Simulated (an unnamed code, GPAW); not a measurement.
# Thermopower, electronic thermal conductance and figure of merit of a hexatrienedithiol junction between Pd chains at 300 K

## Problem

A hexatrienedithiol molecule bridges two monatomic palladium chains. Whether such a junction could serve as a thermoelectric element depends on the voltage it gives per kelvin and on the heat its electrons carry. Both follow from the transmission $T(E)$ per spin, computed here with the PBE functional at zero bias. Transport is taken as coherent and elastic. $\Theta$ denotes the temperature, $e>0$ the elementary charge, and $\delta$ the energy step between computed points.

| quantity | symbol | value | unit | origin |
| --- | --- | --- | --- | --- |
| transmission one grid step below the Fermi level | $T_-$ | 0.008168 | – | computed [1] |
| transmission at the Fermi level | $T_0$ | 0.01082 | – | computed [1] |
| transmission one grid step above | $T_+$ | 0.01551 | – | computed [1] |
| grid step | $\delta$ | 0.02500 | eV | computed [1] |
| temperature | $\Theta$ | 300 | K | chosen condition |
| level of the transmission function | $\text{level}$ | PBE, dzp atomic-orbital basis | – | computed [1] |
| transmission two steps below | $T_{--}$ | 0.006510 | – | computed [1] |
| transmission two steps above | $T_{++}$ | 0.02543 | – | computed [1] |

[1] Computed: GPAW 26.7.0, PAW setups; Landauer transmission from Green's functions with principal layers (ASE), zero bias.

Constants: $k_B$ = 8.6173×10⁻⁵ eV/K; $G_0$ = 7.7481×10⁻⁵ S.

(a) Starting from the Landauer formula, derive the conductance, thermopower and electronic thermal conductance, and reduce them to Mott's formula and the Wiedemann-Franz law.

(b) Evaluate these quantities and the electronic figure of merit at 300 K.

(c) Carry the thermopower one order further in temperature.

(d) Compare the results with direct integration over the transmission curve, and decide how far the simple formulas can be trusted for this junction.

## From the Landauer current to three coefficients

The current is

$$I=\frac{2e}{h}\int T(E)\,[f_L-f_R]\,dE .$$

The Fermi function depends on energy only through $(E-\mu)/k_B\Theta$. For small differences between the leads, therefore,

$$f_L-f_R=\left(-\frac{\partial f}{\partial E}\right)\left[\Delta\mu+(E-\mu)\frac{\Delta\Theta}{\Theta}\right].$$

With $L_n=\int T(E)(E-\mu)^n(-\partial f/\partial E)\,dE$, the charge current and the heat current, in which each electron carries $E-\mu$, are

$$I=\frac{2e}{h}\left[L_0\Delta\mu+L_1\frac{\Delta\Theta}{\Theta}\right],\qquad J=\frac{2}{h}\left[L_1\Delta\mu+L_2\frac{\Delta\Theta}{\Theta}\right].$$

At equal temperatures the voltage is $\Delta\mu/e$, so $G=(2e^2/h)L_0$. At zero current $\Delta\mu=-(L_1/L_0)\Delta\Theta/\Theta$. Since electrons carry charge $-e$, the thermopower is $S=\Delta\mu/(e\Delta\Theta)$. Inserting the same $\Delta\mu$ into $J$ gives the thermal conductance:

$$S=-\frac{L_1}{e\Theta L_0},\qquad \kappa=\frac{2}{h\Theta}\left(L_2-\frac{L_1^2}{L_0}\right).$$

## The Sommerfeld expansion

Let $x=(E-\mu)/k_B\Theta$ and expand $T(E)$ in a Taylor series about the Fermi level. This needs the moments

$$M_m=\int_{-\infty}^{\infty}\frac{x^m e^x}{(e^x+1)^2}\,dx .$$

$M_0=1$, and odd moments vanish by symmetry. For even $m\geq2$, integration by parts and expansion of $1/(e^x+1)$ in powers of $e^{-x}$ give

$$M_m=2m\int_0^\infty\frac{x^{m-1}}{e^x+1}\,dx=2\,m!\sum_{k=1}^{\infty}\frac{(-1)^{k+1}}{k^m}.$$

The sums are $\pi^2/12$ for $m=2$ and $7\pi^4/720$ for $m=4$, so $M_2=\pi^2/3$ and $M_4=7\pi^4/15$. Hence

$$L_0=T_0+\frac{\pi^2}{6}(k_B\Theta)^2T''+\dots$$

$$L_1=\frac{\pi^2}{3}(k_B\Theta)^2T'+\frac{7\pi^4}{90}(k_B\Theta)^4T'''+\dots$$

$$L_2=\frac{\pi^2}{3}(k_B\Theta)^2T_0+\dots$$

Keeping the first term of each, and dropping $L_1^2/L_0$ as of higher order, gives

$$S=-\frac{\pi^2k_B^2\Theta}{3e}\frac{d\ln T}{dE},\qquad \kappa=L_{WF}\Theta G,\qquad L_{WF}=\frac{\pi^2k_B^2}{3e^2},$$

$$Z_{el}\Theta=\frac{S^2G\Theta}{\kappa}=\frac{S^2}{L_{WF}}.$$

## Values at 300 K

The logarithmic slope, by a central difference, is

$$\frac{d\ln T}{dE}=\frac{\ln(0.01551/0.008168)}{2\times0.02500\ \text{eV}}=12.83\ \text{eV}^{-1}.$$

With $k_B$ in eV/K, division by $e$ turns one electronvolt into one volt. The prefactor is

$$\frac{\pi^2k_B^2\Theta}{3e}=\frac{\pi^2}{3}(8.6173\times10^{-5})^2\times300\times10^6=7.329\ \mu\text{V eV/K},$$

and the thermopower is

$$S=-7.329\times12.83=-94.0\ \mu\text{V/K}.$$

The sign is negative because transmission rises with energy at the Fermi level. The slope alone does not tell what causes the rise.

The conductance is

$$G=G_0T_0=7.7481\times10^{-5}\times0.01082\times10^6=0.8383\ \mu\text{S}.$$

The Lorenz number and thermal conductance are

$$L_{WF}=\frac{\pi^2}{3}(8.6173\times10^{-5})^2=2.443\times10^{-8}\ \text{V}^2/\text{K}^2,$$

$$\kappa=2.443\times10^{-8}\times300\times0.8383\times10^{-6}\times10^{12}=6.14\ \text{pW/K}.$$

The electronic figure of merit is

$$Z_{el}\Theta=\frac{(94.0\times10^{-6})^2}{2.443\times10^{-8}}=0.362 .$$

This number already carries a warning. To leading order, the ratio of the dropped term $L_1^2/L_0$ to the retained $L_2$ is $S^2/L_{WF}$, which is $Z_{el}\Theta$ itself. A neglected term of about a third is not small.

## The next order in temperature

The next terms need higher derivatives of the curve.

transmission per spin near the Fermi level (computed: GPAW 26.7.0, PAW setups; Landauer transmission from Green's functions with principal layers (ASE), zero bias):

| E − E_F (eV) | T(E) |
| --- | --- |
| −0.07500 | 0.005406 |
| −0.05000 | 0.006510 |
| −0.02500 | 0.008168 |
| 0 | 0.01082 |
| 0.02500 | 0.01551 |
| 0.05000 | 0.02543 |
| 0.07500 | 0.05510 |

Let $A=T_+-T_-=0.007342$ and $B=T_{++}-T_{--}=0.01892$. Taylor expansion gives

$$A=2\delta T'+\tfrac{1}{3}\delta^3T'''+\dots,\qquad B=4\delta T'+\tfrac{8}{3}\delta^3T'''+\dots$$

Eliminating one derivative at a time,

$$T'=\frac{8A-B}{12\delta}=\frac{0.03982}{12\times0.02500}=0.133\ \text{eV}^{-1},$$

$$T'''=\frac{B-2A}{2\delta^3}=\frac{0.004236}{2\times0.02500^3}=136\ \text{eV}^{-3}.$$

The second derivative is

$$T''=\frac{T_++T_--2T_0}{\delta^2}=\frac{0.002038}{0.02500^2}=3.26\ \text{eV}^{-2}.$$

With $k_B\Theta=8.6173\times10^{-5}\times300=0.02585$ eV,

$$L_0=0.01082+\frac{\pi^2}{6}\times0.02585^2\times3.26=0.01440,$$

$$S_2=-\frac{\frac{\pi^2}{3}\times0.02585^2\times0.133+\frac{7\pi^4}{90}\times0.02585^4\times136}{300\times0.01440}\times10^6=-174\ \mu\text{V/K}.$$

## Against the full integrals

The reference evaluates $L_0$, $L_1$ and $L_2$ numerically over the whole computed $T(E)$, interpolated in $\ln T$ on a fine grid. It uses the same transmission curve, so it tests the expansion and not the electronic structure.

| quantity | model | reference value | unit | model less reference |
| --- | --- | --- | --- | --- |
| thermopower, Mott's formula | −94.0 | −123 (a) | µV/K | +29.0 (+24 %) |
| thermopower, next order | −174 | −123 (a) | µV/K | −51.0 (−41 %) |
| conductance | 0.8383 | 1.339 (a) | µS | −0.501 (−37 %) |
| electronic thermal conductance | 6.14 | 9.91 (a) | pW/K | −3.77 (−38 %) |

(a) Full calculation, as in [1].

Measured against the full integrals, Mott's formula gives the same sign but a magnitude 24 % too small, and the conductance is 37 % too small. The table of $T(E)$ shows why. At 0.075 eV above the Fermi level, the thermal weight $-\partial f/\partial E$ has fallen to about a fifth of its peak, but the transmission has grown about fivefold. The integrand of $L_0$ is therefore about as large there as at the Fermi level. The curvature term in $L_0$ raises the conductance by about a third, while the reference lies about 60 % above the estimate.

The next order overshoots the thermopower by 41 %. Its $T'''$ term is about 1.6 times the leading term in $L_1$, so the series is not under control at 300 K. The numerical derivative adds to the overshoot: carried one order further, the difference formula yields $T'''+\tfrac14\delta^2T^{(5)}$, and the seven tabulated values indicate a positive error of some tens of eV$^{-3}$. Lowering $T'''$ by a third would reduce $|S_2|$ by about a fifth and remove more than half of the overshoot.

The thermal conductance misses by almost the same fraction as the conductance, so the ratio $\kappa/G$ agrees within about 1 %. This is a cancellation, not a sign of smooth transmission. The exact expressions give

$$\frac{\kappa}{G\Theta}=\frac{L_2}{e^2\Theta^2L_0}-S^2 .$$

With the reference thermopower, $S^2$ is about 0.6 $L_{WF}$. The first term must then be about 1.6 $L_{WF}$, and the subtraction brings the ratio back to the Wiedemann-Franz value. The reference values together imply an electronic figure of merit of roughly 0.6, against the 0.362 of the simple formulas. Phonons also carry heat, so the figure of merit of the whole junction is lower than the electronic one.

The reference has a limit of its own. The integrand of $L_0$ is still as large at the upper end of the table as at the Fermi level, so energies beyond the table matter too, and a narrow peak there could be poorly resolved by points 0.025 eV apart.

The position of the Fermi level on the curve is a larger doubt than the expansion. A shift of one grid step changes Mott's thermopower by a fifth to a third. The separate calculations of the junction and of the lead chain give Fermi levels that differ by more than the whole energy range of the $T(E)$ table, and aligning their potentials hardly changes this. A shift of that size leads out of the table, which then fixes neither the size nor the sign of the slope.

The origin of the rise is open as well. An empty level of the molecule could cause it, but so could an edge of the narrow bands of the palladium chains, and the transmission values alone do not separate the two. For a molecular level, errors of a semilocal functional are commonly several tenths of an electronvolt or more. PBE would tend to place an empty one too low and so inflate the transmission and its slope, while the missing image charges would offset part of that error. For a band edge this argument does not apply. In either case, magnetic moments, excluded by the spin-degenerate calculation, could reshape the curve.

The computed values therefore describe this curve with the Fermi level where it was set: there the thermopower is negative and of the order of 100 µV/K. They do not secure its sign or size for the model junction, still less for a molecule between bulk electrodes. Whether the junction could serve as a thermoelectric element stays open. With this Fermi level the electronic figure of merit is below one even before phonons are counted, but another position on the curve could change it strongly.

Wall times in the study that this comes from, which may hold more runs than are used here (H3Pd8C3S, 30 atoms, k-mesh 1×1×2), on shared hosts:

| program | run | level | cutoff | basis | transverse mesh | hardware | wall time |
| --- | --- | --- | --- | --- | --- | --- | --- |
| unnamed code | relaxation of atoms | PBE | 420 eV | – | – | 4 threads of Arm Neoverse N1 | 11 min |
